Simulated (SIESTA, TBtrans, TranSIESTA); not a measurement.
# Green-function transport: W chain with one bond drawn out by 0.9 Å, part 3 of 5

Aim: the current through W chain with one bond drawn out by 0.9 Å as the bias grows, with the potential solved under bias. The current runs along the third cell vector; the first and last atoms are layers of the leads.

SIESTA 5.4.2, TranSIESTA 5.4.2 and TBtrans 5.4.2; PBE, numerical atomic orbitals (DZP), PseudoDojo norm-conserving files converted to PSML; Green functions with half-infinite leads (the session's first sound run).

So far, transmission at the Fermi level: step 4 (T(E) at 0 V) 2.02. Also open channels of the lead: step 4 6.00.

**6. Transmission and current under bias, bias -0.3 V**

This step: PBE, numerical atomic orbitals (DZP), PseudoDojo norm-conserving files converted to PSML; open system by non-equilibrium Green functions (TBtrans 5.4.2).

The transmission is formed anew from the Hamiltonian under bias, and the current is its integral weighted by the difference of the leads' Fermi functions.

File TBT.fdf:

```
TS.Voltage -0.3 eV
%block TBT.k
  1 0 0 0.0
  0 1 0 0.0
  0 0 1 0.0
%endblock TBT.k
%block TBT.Contour.line
  from -2.0125 eV to 2.0125 eV
  delta 0.025 eV
  method mid-rule
%endblock TBT.Contour.line
TBT.T.Bulk true
TBT.DOS.Gf true
TBT.T.Eig 3
TBT.Elecs.Eta 0.0001 eV
TBT.DOS.A true
TBT.Current.Orb true
%include DEV.fdf
```

Started as:

```bash
OMP_NUM_THREADS=1 mpirun -n 2 tbtrans TBT.fdf > main.tbt-0.3.out
```

Log:

```text
[set-up: chosen lines alone; mixer, timer, moment and ruler lines and repeats of a warning are left out throughout]
                           *  WELCOME TO TBtrans  *
reinit: Reading from file TBT.fdf
reinit: System Label: DEV
tbt: Number of transport k-points = 1
tbt: Electronic temperature (reference)             =  300.0000 K
tbt: Voltage                                        =   -0.3000 Volts
tbt:           >> Electrodes <<
tbt: >> Left
tbt:   Chemical shift                               =   -0.150000 eV
tbt:   Electronic temperature                       =  300.000000 K
tbt:   Electrode self-energy imaginary Eta          =  0.1000E-03 eV
tbt: >> Right
tbt:   Chemical shift                               =    0.150000 eV
tbt:   Electronic temperature                       =  300.000000 K
tbt:   Electrode self-energy imaginary Eta          =  0.1000E-03 eV
ts:              >> TBtrans contour <<
 Left principal cell is perfect!
 Right principal cell is perfect!
Region (4): [A]-device
  [ 5 -- 8 ]
  [ 1 -- 4 ]
  [ 5 -- 7 ]
  [ 9 -- 12 ]
  [ 6 -- 8 ]
Region (3): [TRI] device region
tbt: [memory] sum of electrode and sparse: 1.098 MB
tbt: Estimated file size of DEV.TBT.nc: 3.129 MB
[...]
Currents (ensure entire Fermi function window):
Left -> Right, V [V] / I [A]: -.300000     V / -.230579E-04 A
Left -> Right, V [V] / P [W]: -.300000     V / -.345756E-05 W
```

It took 4.9 s on 2 MPI ranks of Intel Xeon Platinum 8559C (Emerald Rapids), shared host; peak memory 0.19 GiB.

This step gave:

```yaml
transmission_at_the_fermi_level: 1.992
current: -4.61e-5 A, both spins
```

One spin; bias -0.3 V. Transmission against energy, zero at the mean Fermi level:

| energy (eV) | transmission |
| --- | --- |
| -2.000 | 1.18 |
| -1.900 | 1.21 |
| -1.800 | 1.24 |
| -1.700 | 1.28 |
| -1.600 | 1.31 |
| -1.500 | 1.34 |
| -1.400 | 1.37 |
| -1.300 | 1.40 |
| -1.200 | 1.43 |
| -1.100 | 1.45 |
| -1.000 | 1.48 |
| -0.900 | 1.50 |
| -0.800 | 1.53 |
| -0.700 | 1.55 |
| -0.600 | 1.57 |
| -0.500 | 1.68 |
| -0.400 | 1.79 |
| -0.300 | 1.89 |
| -0.200 | 1.95 |
| -0.100 | 1.99 |
| -0.025 | 1.99 |
| 0.000 | 1.99 |
| 0.100 | 1.98 |
| 0.200 | 1.96 |
| 0.300 | 1.94 |
| 0.400 | 1.93 |
| 0.500 | 1.92 |
| 0.600 | 1.91 |
| 0.700 | 1.91 |
| 0.800 | 1.91 |
| 0.900 | 1.91 |
| 1.000 | 1.92 |
| 1.100 | 1.92 |
| 1.200 | 1.93 |
| 1.300 | 1.94 |
| 1.400 | 1.95 |
| 1.500 | 1.95 |
| 1.600 | 1.95 |
| 1.700 | 1.90 |
| 1.800 | 1.89 |
| 1.900 | 1.83 |
| 2.000 | 1.62 |

The current is -46.1 μA for both spins, so I/V is 1.98 G0. TBtrans prints one spin, half of that. By hand: Landauer's sum over the window from -0.15 to 0.15 eV: T at five even points is 1.98, 1.99, 1.99, 1.98, 1.97, Simpson's rule gives a mean of 1.99, and I ≈ 77.48 µS × 1.99 × -0.3 V = -46.2 μA, with sharp Fermi edges.

**7. Self-consistent junction under bias, bias -0.6 V**

This step: PBE, numerical atomic orbitals (DZP), PseudoDojo norm-conserving files converted to PSML; open system by non-equilibrium Green functions (TranSIESTA 5.4.2).

The bias moves on to -0.6 V from the last converged density.

File DEV.fdf:

```
SystemLabel DEV
NumberOfAtoms 12
NumberOfSpecies 1
%block ChemicalSpeciesLabel
  1 74 W
%endblock ChemicalSpeciesLabel
LatticeConstant 1.0 Ang
%block LatticeVectors
  9.000000 0.000000 0.000000
  0.000000 9.000000 0.000000
  0.000000 0.000000 27.900000
%endblock LatticeVectors
AtomicCoordinatesFormat Ang
%block AtomicCoordinatesAndAtomicSpecies
  4.500000 4.500000 1.125000 1
  4.500000 4.500000 3.375000 1
  4.500000 4.500000 5.625000 1
  4.500000 4.500000 7.875000 1
  4.500000 4.500000 10.125000 1
  4.500000 4.500000 12.375000 1
  4.500000 4.500000 15.525000 1
  4.500000 4.500000 17.775000 1
  4.500000 4.500000 20.025000 1
  4.500000 4.500000 22.275000 1
  4.500000 4.500000 24.525000 1
  4.500000 4.500000 26.775000 1
%endblock AtomicCoordinatesAndAtomicSpecies
XC.Functional GGA
XC.Authors PBE
PAO.BasisSize DZP
PAO.EnergyShift 0.01 Ry
PAO.SplitNorm 0.15
Mesh.Cutoff 300 Ry
ElectronicTemperature 300 K
Spin non-polarized
MaxSCFIterations 120
SCF.MustConverge true
SCF.DM.Tolerance 0.002
SCF.H.Tolerance 0.03 eV
TS.SCF.DM.Tolerance 0.0001
TS.SCF.H.Tolerance 3.675e-04 Ry
SCF.Mixer.Method Pulay
SCF.Mixer.Weight 0.1
SCF.Mixer.History 4
WriteMullikenPop 1
%block kgrid.MonkhorstPack
  1 0 0 0.0
  0 1 0 0.0
  0 0 6 0.0
%endblock kgrid.MonkhorstPack
%block TS.Elecs
  Left
  Right
%endblock TS.Elecs
%block TS.Elec.Left
  HS ELEC.TSHS
  chemical-potential Left
  semi-inf-direction -A3
  electrode-position 1
  bulk true
  Eta 0.0001 eV
  Out-of-core true
  tbt.Out-of-core false
%endblock TS.Elec.Left
%block TS.Elec.Right
  HS ELEC.TSHS
  chemical-potential Right
  semi-inf-direction +A3
  electrode-position end -1
  bulk true
  Eta 0.0001 eV
  Out-of-core true
  tbt.Out-of-core false
%endblock TS.Elec.Right
%block TS.ChemPots
  Left
  Right
%endblock TS.ChemPots
%block TS.ChemPot.Left
  mu V/2
  contour.eq
    begin
      C-Left
      T-Left
    end
%endblock TS.ChemPot.Left
%block TS.Contour.C-Left
  part circle
  from -100.0 eV + V/2 to -10 kT + V/2
  points 40
  method g-legendre
%endblock TS.Contour.C-Left
%block TS.Contour.T-Left
  part tail
  from prev to inf
  points 10
  method g-fermi
%endblock TS.Contour.T-Left
%block TS.ChemPot.Right
  mu -V/2
  contour.eq
    begin
      C-Right
      T-Right
    end
%endblock TS.ChemPot.Right
%block TS.Contour.C-Right
  part circle
  from -100.0 eV - V/2 to -10 kT - V/2
  points 40
  method g-legendre
%endblock TS.Contour.C-Right
%block TS.Contour.T-Right
  part tail
  from prev to inf
  points 10
  method g-fermi
%endblock TS.Contour.T-Right
TS.Elecs.Neglect.Principal true
TS.Contours.Eq.Pole 2.5 eV
%block TS.Contours.nEq
  neq
%endblock TS.Contours.nEq
%block TS.Contour.nEq.neq
  part line
  from -|V|/2 - 5 kT to |V|/2 + 5 kT
  delta 0.02 eV
  method mid-rule
%endblock TS.Contour.nEq.neq
SaveElectrostaticPotential true
DM.UseSaveDM true
SolutionMethod transiesta
TS.Voltage -0.6 eV
TS.SCF.dQ.Converge false
TS.Contours.nEq.Eta 0.005 eV
```

Started as:

```bash
OMP_NUM_THREADS=1 mpirun -n 2 siesta DEV.fdf > main.scf-0.6.out
```

Log:

```text
[...]
initatomlists: Number of atoms, orbitals, and projectors:     12   228   384
siesta: k-grid: Number of k-points = 4
ts: Voltage                                         =   -0.6000 Volts
Attempting to read DM, EDM from TSDE file... Succeeded...
InitMesh: MESH = 96 x 96 x 300 = 2764800
[...]
iscf     Eharris(eV)        E_KS(eV)     FreeEng(eV)     dDmax    Ef(eV) dHmax(eV)
[...]
ts-scf:   21   -31887.273140   -31887.278557   -31887.278557  0.000198 -3.739055  0.004069
ts-q:    54.632    54.570     1.377    54.570     1.373  0.436E-02
[...]
ts-q:    54.632    54.570     1.377    54.570     1.373  0.469E-02
ts-scf:   24   -31887.280495   -31887.280522   -31887.280522  0.000094 -3.739055  0.002354
[...]
SCF Convergence by DM+H criterion
max |DM_out - DM_in|         :     0.0000938410
max |H_out - H_in|      (eV) :     0.0023536543
     Q(TS) - Q(dev)          :     0.0046926922
SCF cycle converged after 24 iterations
Total charge                  [Q]  :    168.00469
Excess charge                [dQ]  :  4.69269E-03
siesta:         Total =  -24678.996260
siesta:         Fermi =      -3.739055
dhscf: Vacuum level (max, mean) =    0.241862   -0.121620 eV
Job completed
```

Wall time 56 s (2 MPI ranks); peak memory 0.74 GiB.

Electrostatic, mean over the points within 1.5 Å of the atoms' projections. Potential energy less that at 0 V, bias -0.6 V against z:

z (Å), potential energy less that at 0 V, bias -0.6 V (eV) and a bar from the least value:
```
        0     -0.300 
        1     -0.293 #
        2     -0.287 #
        3     -0.281 #
        4     -0.277 ##
        5     -0.274 ##
        6     -0.275 ##
        7     -0.285 #
        8     -0.308 
        9     -0.282 #
       10     -0.259 ##
       11     -0.175 #######
       12     -0.280 #
       13     -0.230 ####
       14     -0.001 ###############
       15      0.239 ###########################
       16      0.252 ############################
       17      0.169 ########################
       18      0.248 ###########################
       19      0.275 #############################
       20      0.299 ##############################
       21      0.278 #############################
       22      0.271 #############################
       23      0.273 #############################
       24      0.277 #############################
       25      0.283 #############################
       26      0.289 #############################
       27      0.296 ##############################
```

The open region is not held to a fixed charge; it ends 0.0047 electron over neutrality, which is small.

**8. Transmission and current under bias, bias -0.6 V**

This step: PBE, numerical atomic orbitals (DZP), PseudoDojo norm-conserving files converted to PSML; open system by non-equilibrium Green functions (TBtrans 5.4.2).

TBT.fdf, as its differences from that of step 6:

```diff
@@ -1,2 +1,2 @@
-TS.Voltage -0.3 eV
+TS.Voltage -0.6 eV
 %block TBT.k
```

Started as:

```bash
OMP_NUM_THREADS=1 mpirun -n 2 tbtrans TBT.fdf > main.tbt-0.6.out
```

Log:

```text
[set-up: chosen lines alone; mixer, timer, moment and ruler lines and repeats of a warning are left out throughout]
                           *  WELCOME TO TBtrans  *
reinit: Reading from file TBT.fdf
reinit: System Label: DEV
tbt: Number of transport k-points = 1
tbt: Electronic temperature (reference)             =  300.0000 K
tbt: Voltage                                        =   -0.6000 Volts
tbt:           >> Electrodes <<
tbt: >> Left
tbt:   Chemical shift                               =   -0.300000 eV
tbt:   Electronic temperature                       =  300.000000 K
[...]
tbt:   Chemical shift                               =    0.300000 eV
tbt:   Electronic temperature                       =  300.000000 K
tbt:   Electrode self-energy imaginary Eta          =  0.1000E-03 eV
ts:              >> TBtrans contour <<
 Left principal cell is perfect!
 Right principal cell is perfect!
Region (4): [A]-device
  [ 5 -- 8 ]
  [ 1 -- 4 ]
  [ 5 -- 7 ]
  [ 9 -- 12 ]
  [ 6 -- 8 ]
Region (3): [TRI] device region
tbt: [memory] sum of electrode and sparse: 1.098 MB
tbt: Estimated file size of DEV.TBT.nc: 3.129 MB
[...]
Currents (ensure entire Fermi function window):
Left -> Right, V [V] / I [A]: -.600000     V / -.445098E-04 A
Left -> Right, V [V] / P [W]: -.600000     V / -.134347E-04 W
```

It took 4.7 s on 2 MPI ranks; peak memory 0.19 GiB.

One spin; bias -0.6 V. Table of transmission by energy, zero at the mean Fermi level:

| energy (eV) | transmission |
| --- | --- |
| -2.000 | 1.17 |
| -1.900 | 1.21 |
| -1.800 | 1.24 |
| -1.700 | 1.27 |
| -1.600 | 1.31 |
| -1.500 | 1.34 |
| -1.400 | 1.37 |
| -1.300 | 1.39 |
| -1.200 | 1.42 |
| -1.100 | 1.45 |
| -1.000 | 1.47 |
| -0.900 | 1.50 |
| -0.800 | 1.52 |
| -0.700 | 1.54 |
| -0.600 | 1.56 |
| -0.500 | 1.58 |
| -0.400 | 1.70 |
| -0.300 | 1.83 |
| -0.200 | 1.90 |
| -0.100 | 1.93 |
| 0.000 | 1.93 |
| 0.100 | 1.93 |
| 0.200 | 1.93 |
| 0.300 | 1.92 |
| 0.400 | 1.91 |
| 0.500 | 1.91 |
| 0.600 | 1.91 |
| 0.700 | 1.91 |
| 0.800 | 1.91 |
| 0.900 | 1.91 |
| 1.000 | 1.92 |
| 1.100 | 1.93 |
| 1.200 | 1.93 |
| 1.300 | 1.94 |
| 1.350 | 1.94 |
| 1.400 | 1.94 |
| 1.500 | 1.91 |
| 1.600 | 1.86 |
| 1.700 | 1.82 |
| 1.800 | 1.71 |
| 1.900 | 1.09 |
| 2.000 | 1.06 |

The current is -89.0 μA for both spins, so I/V is 1.91 G0. TBtrans prints one spin, half of that. By hand: Landauer's sum over the window from -0.3 to 0.3 eV: T at five even points is 1.83, 1.91, 1.93, 1.93, 1.92, Simpson's rule gives a mean of 1.92, and I ≈ 77.48 µS × 1.92 × -0.6 V = -89.1 μA, with sharp Fermi edges.

**9. The open system under bias, bias -0.9 V**

This step: PBE, numerical atomic orbitals (DZP), PseudoDojo norm-conserving files converted to PSML; open system by non-equilibrium Green functions (TranSIESTA 5.4.2).

The bias moves on to -0.9 V from the last converged density.

DEV.fdf, as its differences from that of step 7:

```diff
@@ -132,3 +132,3 @@
 SolutionMethod transiesta
-TS.Voltage -0.6 eV
+TS.Voltage -0.9 eV
 TS.SCF.dQ.Converge false
```

Started as:

```bash
OMP_NUM_THREADS=1 mpirun -n 2 siesta DEV.fdf > main.scf-0.9.out
```

Log:

```text
[...]
initatomlists: Number of atoms, orbitals, and projectors:     12   228   384
siesta: k-grid: Number of k-points = 4
ts: Voltage                                         =   -0.9000 Volts
Attempting to read DM, EDM from TSDE file... Succeeded...
InitMesh: MESH = 96 x 96 x 300 = 2764800
[...]
iscf     Eharris(eV)        E_KS(eV)     FreeEng(eV)     dDmax    Ef(eV) dHmax(eV)
[...]
ts-scf:   20   -31887.172349   -31887.168216   -31887.168216  0.000266 -3.739055  0.004041
ts-q:    54.638    54.570     1.374    54.570     1.369  0.303E-02
[...]
ts-q:    54.639    54.570     1.374    54.570     1.369  0.323E-02
ts-scf:   23   -31887.164987   -31887.165727   -31887.165727  0.000064 -3.739055  0.000945
[...]
SCF Convergence by DM+H criterion
max |DM_out - DM_in|         :     0.0000643968
max |H_out - H_in|      (eV) :     0.0009446470
     Q(TS) - Q(dev)          :     0.0032317808
SCF cycle converged after 23 iterations
Total charge                  [Q]  :    168.00323
Excess charge                [dQ]  :  3.23178E-03
siesta:         Total =  -24678.881465
siesta:         Fermi =      -3.739055
dhscf: Vacuum level (max, mean) =    0.392539   -0.123853 eV
Job completed
```

Elapsed: 55 s, on 2 MPI ranks; peak memory 0.73 GiB.

Electrostatic, mean over the points within 1.5 Å of the atoms' projections. Table of potential energy less that at 0 V, bias -0.9 V by z:

z (Å), potential energy less that at 0 V, bias -0.9 V (eV) and a bar from the least value:
```
        0     -0.450 
        1     -0.440 #
        2     -0.431 #
        3     -0.422 #
        4     -0.415 ##
        5     -0.411 ##
        6     -0.413 ##
        7     -0.429 #
        8     -0.465 
        9     -0.426 #
       10     -0.404 ##
       11     -0.273 ######
       12     -0.435 #
       13     -0.354 ####
       14     -0.006 ###############
       15      0.360 ###########################
       16      0.382 ############################
       17      0.256 ########################
       18      0.381 ############################
       19      0.408 #############################
       20      0.445 ##############################
       21      0.413 #############################
       22      0.405 #############################
       23      0.407 #############################
       24      0.415 #############################
       25      0.424 #############################
       26      0.434 ##############################
       27      0.444 ##############################
```

The open region is not held to a fixed charge; it ends 0.0032 electron over neutrality, which is small.

**10. The series together**

Results by setting:

| bias (V) | excess charge of the open region (e) |
| --- | --- |
| -0.9 | 0.00323 |
| -0.6 | 0.00469 |
| -0.3 | 0.00562 |

The runs together. Table of potential energy less that at 0 V by z:

| z (Å) | -0.9 (eV) | -0.6 (eV) | -0.3 (eV) |
| --- | --- | --- | --- |
| 0 | -0.450 | -0.300 | -0.150 |
| 1 | -0.440 | -0.293 | -0.147 |
| 2 | -0.431 | -0.287 | -0.144 |
| 3 | -0.422 | -0.281 | -0.141 |
| 4 | -0.415 | -0.277 | -0.138 |
| 5 | -0.411 | -0.274 | -0.137 |
| 6 | -0.413 | -0.275 | -0.137 |
| 7 | -0.429 | -0.285 | -0.143 |
| 8 | -0.465 | -0.308 | -0.154 |
| 9 | -0.426 | -0.282 | -0.141 |
| 10 | -0.404 | -0.259 | -0.127 |
| 11 | -0.273 | -0.175 | -0.0864 |
| 12 | -0.435 | -0.280 | -0.137 |
| 13 | -0.354 | -0.230 | -0.113 |
| 14 | -0.00627 | -7.6e-4 | 0.00224 |
| 15 | 0.360 | 0.239 | 0.120 |
| 16 | 0.382 | 0.252 | 0.126 |
| 17 | 0.256 | 0.169 | 0.0852 |
| 18 | 0.381 | 0.248 | 0.123 |
| 19 | 0.408 | 0.275 | 0.139 |
| 20 | 0.445 | 0.299 | 0.151 |
| 21 | 0.413 | 0.278 | 0.140 |
| 22 | 0.405 | 0.271 | 0.136 |
| 23 | 0.407 | 0.273 | 0.137 |
| 24 | 0.415 | 0.277 | 0.139 |
| 25 | 0.424 | 0.283 | 0.142 |
| 26 | 0.434 | 0.289 | 0.145 |
| 27 | 0.444 | 0.296 | 0.148 |

**11. Transmission and current under bias, bias -0.9 V**

This step: PBE, numerical atomic orbitals (DZP), PseudoDojo norm-conserving files converted to PSML; open system by non-equilibrium Green functions (TBtrans 5.4.2).

TBT.fdf, as its differences from that of step 8:

```diff
@@ -1,2 +1,2 @@
-TS.Voltage -0.6 eV
+TS.Voltage -0.9 eV
 %block TBT.k
```

Started as:

```bash
OMP_NUM_THREADS=1 mpirun -n 2 tbtrans TBT.fdf > main.tbt-0.9.out
```

Log:

```text
[set-up: chosen lines alone; mixer, timer, moment and ruler lines and repeats of a warning are left out throughout]
                           *  WELCOME TO TBtrans  *
reinit: Reading from file TBT.fdf
reinit: System Label: DEV
tbt: Number of transport k-points = 1
tbt: Electronic temperature (reference)             =  300.0000 K
tbt: Voltage                                        =   -0.9000 Volts
tbt:           >> Electrodes <<
tbt: >> Left
tbt:   Chemical shift                               =   -0.450000 eV
tbt:   Electronic temperature                       =  300.000000 K
[...]
tbt:   Chemical shift                               =    0.450000 eV
tbt:   Electronic temperature                       =  300.000000 K
tbt:   Electrode self-energy imaginary Eta          =  0.1000E-03 eV
ts:              >> TBtrans contour <<
 Left principal cell is perfect!
 Right principal cell is perfect!
Region (4): [A]-device
  [ 5 -- 8 ]
  [ 1 -- 4 ]
  [ 5 -- 7 ]
  [ 9 -- 12 ]
  [ 6 -- 8 ]
Region (3): [TRI] device region
tbt: [memory] sum of electrode and sparse: 1.098 MB
tbt: Estimated file size of DEV.TBT.nc: 3.129 MB
[...]
Currents (ensure entire Fermi function window):
Left -> Right, V [V] / I [A]: -.900000     V / -.630460E-04 A
Left -> Right, V [V] / P [W]: -.900000     V / -.292467E-04 W
```

It took 4.8 s on 2 MPI ranks; peak memory 0.19 GiB.

One spin; bias -0.9 V. Table of transmission by energy, zero at the mean Fermi level:

energy (eV), transmission and a bar from the least value:
```
   -2.000       1.14 #####
   -1.800       1.24 ########
   -1.600       1.30 ##########
   -1.400       1.36 ############
   -1.200       1.41 #############
   -1.000       1.46 ###############
   -0.800       1.51 #################
   -0.600       1.55 ##################
   -0.400       1.59 ###################
   -0.200       1.80 ##########################
    0.000       1.87 ############################
    0.200       1.88 #############################
    0.400       1.89 #############################
    0.600       1.90 #############################
    0.800       1.91 #############################
    1.000       1.92 ##############################
    1.175       1.93 ##############################
    1.200       1.93 ##############################
    1.400       1.84 ###########################
    1.600       1.74 ########################
    1.800       1.08 ###
    2.000       0.99
```

The current is -126 μA for both spins, so I/V is 1.81 G0. TBtrans prints one spin, half of that.

**12. The series together**

The runs compared:

| bias (V) | current (A, both spins) |
| --- | --- |
| -0.9 | -1.26e-4 |
| -0.6 | -8.90e-5 |
| -0.3 | -4.61e-5 |

The runs together. The transmission by energy, zero at the mean Fermi level:

| energy (eV) | -0.9 | -0.6 | -0.3 |
| --- | --- | --- | --- |
| -2.000 | 1.14 | 1.17 | 1.18 |
| -1.800 | 1.24 | 1.24 | 1.24 |
| -1.600 | 1.30 | 1.31 | 1.31 |
| -1.400 | 1.36 | 1.37 | 1.37 |
| -1.200 | 1.41 | 1.42 | 1.43 |
| -1.000 | 1.46 | 1.47 | 1.48 |
| -0.800 | 1.51 | 1.52 | 1.53 |
| -0.600 | 1.55 | 1.56 | 1.57 |
| -0.400 | 1.59 | 1.70 | 1.79 |
| -0.200 | 1.80 | 1.90 | 1.95 |
| -0.025 | 1.87 | 1.93 | 1.99 |
| 0.000 | 1.87 | 1.93 | 1.99 |
| 0.200 | 1.88 | 1.93 | 1.96 |
| 0.400 | 1.89 | 1.91 | 1.93 |
| 0.600 | 1.90 | 1.91 | 1.91 |
| 0.800 | 1.91 | 1.91 | 1.91 |
| 1.000 | 1.92 | 1.92 | 1.92 |
| 1.175 | 1.93 | 1.93 | 1.93 |
| 1.200 | 1.93 | 1.93 | 1.93 |
| 1.350 | 1.90 | 1.94 | 1.94 |
| 1.400 | 1.84 | 1.94 | 1.95 |
| 1.600 | 1.74 | 1.86 | 1.95 |
| 1.800 | 1.08 | 1.71 | 1.89 |
| 2.000 | 0.993 | 1.06 | 1.62 |

**13. Current against voltage**

This step: PBE, numerical atomic orbitals (DZP), PseudoDojo norm-conserving files converted to PSML; open system by non-equilibrium Green functions (SIESTA post-processed).

The currents of all voltages are gathered, beside the estimate that a fixed zero-bias T(E) would give.

The current through one cell, both spins by bias:

| bias (V) | self-consistent (μA) | from the zero-bias transmission (μA) |
| --- | --- | --- |
| 0.000 | 0 | 0 |
| -0.300 | -46.1 | -46.6 |
| -0.600 | -89.0 | -92.3 |
| -0.900 | -126 | -136 |

[end of part 3 of 5]

[Logs are printed without paths, hosts, clocks, repeated set-up lines and the standing remarks that a program may print on its own settings, such as how far it seeks lower states.]

[Hosts, paths, dates, database ids (printed as entryN), source tags and the programs' standing remarks are cut or masked in the printed files.]

[The hand estimate by Mott's formula is printed only where it lies within 25 % of the full integral.]
